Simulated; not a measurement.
### A hypothetical structure for InFeF3

Symmetry: Pm-3m, No. 221, cubic system. Conventional cell: a = 4.133 Å, b = 4.133 Å, c = 4.133 Å, α = 90.00°, β = 90.00°, γ = 90.00°. Nearest to In lie 12 F at 2.92 to 2.93 Å. Nearest to Fe lie 6 F at 2.07 Å. F has 2 Fe at 2.07 Å nearest. Farther neighbours and most contacts between anions are not listed. That group holds within 0.01 Å; judged at 0.001 Å it is Cm (No. 8).

```
method               : DFT, PBEsol, plane-wave PAW, files of the set soft_1, scalar-relativistic, ferromagnetic start, cell and ions relaxed at zero pressure; PAW set soft_1
program              : unnamed code
settings             : cutoff 420 eV, 7×7×7 k-mesh, Fermi-Dirac occupations, smearing width 0.05 eV, collinear spin, PAW set soft 1, starting moments 0 3 0 0 0 μB
cost                 : 1 run, 2.5 min in all on 4 threads of Arm Neoverse V2, shared host (the runs of this entry)
notes                : The run is spin-polarised, with a total moment of 4.00 μB a cell (absolute 4.02).
space group, relaxed : Pm-3m
conventional cell    : a = 4.133, b = 4.133, c = 4.133 Å; α = 90.0°, β = 90.0°, γ = 90.0°
volume per atom      : 14.12 Å³ (guess 13.54)
total moment         : 4.00 μB in the cell of 5 atoms
```

InFeF3 relaxes to Pm-3m with a = 4.133, b = 4.133 and c = 4.133 Å. The guessed volume was 4 % too small.

[Logs are printed without paths, hosts, clocks, repeated set-up lines and the standing remarks that a program may print on its own settings, such as how far it seeks lower states.]

[Hosts, paths, dates, database ids (printed as entryN), source tags and the programs' standing remarks are cut or masked in the printed files.]
